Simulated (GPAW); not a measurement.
SnS2 (1T monolayer), treated twice.

The cell holds 3 atoms: 1 Sn and 2 S. Cell: a = 3.613 Å, b = 3.613 Å, c = 13.900 Å, α = 90.0°, β = 90.0°, γ = 120.0°. Vacuum lies along c.

```xyz
3
Lattice="3.6126 0.0000 0.0000 -1.8063 3.1286 0.0000 0.0000 0.0000 13.9000" Properties=species:S:1:pos:R:3
Sn    0.0000    0.0000    6.9500
S     0.0000    2.0857    8.4152
S     1.8063    1.0429    5.4848
```

The structure was relaxed with LDA. The runs that relaxed it are not among those shown.

The first (GPAW, one-shot HSE06 on LDA, PAW, 9×9×1 mesh, static) moved the gap on the mesh from 1.54 eV to 2.55 eV.

What gap does the second give (GPAW, G0W0 on LDA, PAW, 9×9×1 mesh, 118 bands, screening to 48 eV, full frequency, Hilbert transform)?

3.15 eV, that is +0.60 eV from the first. The hybrid holds a fixed share of exchange, while G0W0 computes the screening of this system.

These stock PAW sets were not made for GW.

In the G0W0 run levels were corrected at 3 k points alone, so a gap called «on the mesh» is the least over those, and an edge elsewhere would be missed.

Measured cost of this study's runs, whether or not they are used above (GPAW, SnS2, 3 atoms, cutoff 450 eV), all on 8 MPI ranks of Arm Neoverse V2, shared host:

| run | level | k-mesh | bands | screening cutoff | frequencies | wall time |
| --- | --- | --- | --- | --- | --- | --- |
| SCF | LDA | 12×12×1 | – | – | – | 7.4 s |
| states at fixed density | LDA | 9×9×1 | 265 | – | – | 98 s |
| G0W0 | LDA | 9×9×1 | 118 | 48 eV | full frequency | 1.8 min |
| hybrid levels | HSE06 on LDA | 9×9×1 | – | – | – | 4 s |

Each time is that of one step. Some steps read the files of earlier runs, which need not all be listed here.

[Paths, hosts, dates, memory and timing lines, banners, echoed tables and standing remarks are left out of the program output.]

[Logs are printed without paths, hosts, clocks, repeated set-up lines and the standing remarks that a program may print on its own settings, such as how far it seeks lower states.]

[Runs of the session that timed out or met a known fault of the program may be left out.]

[Hosts, paths, dates, database ids (printed as entryN), source tags and the programs' standing remarks are cut or masked in the printed files.]
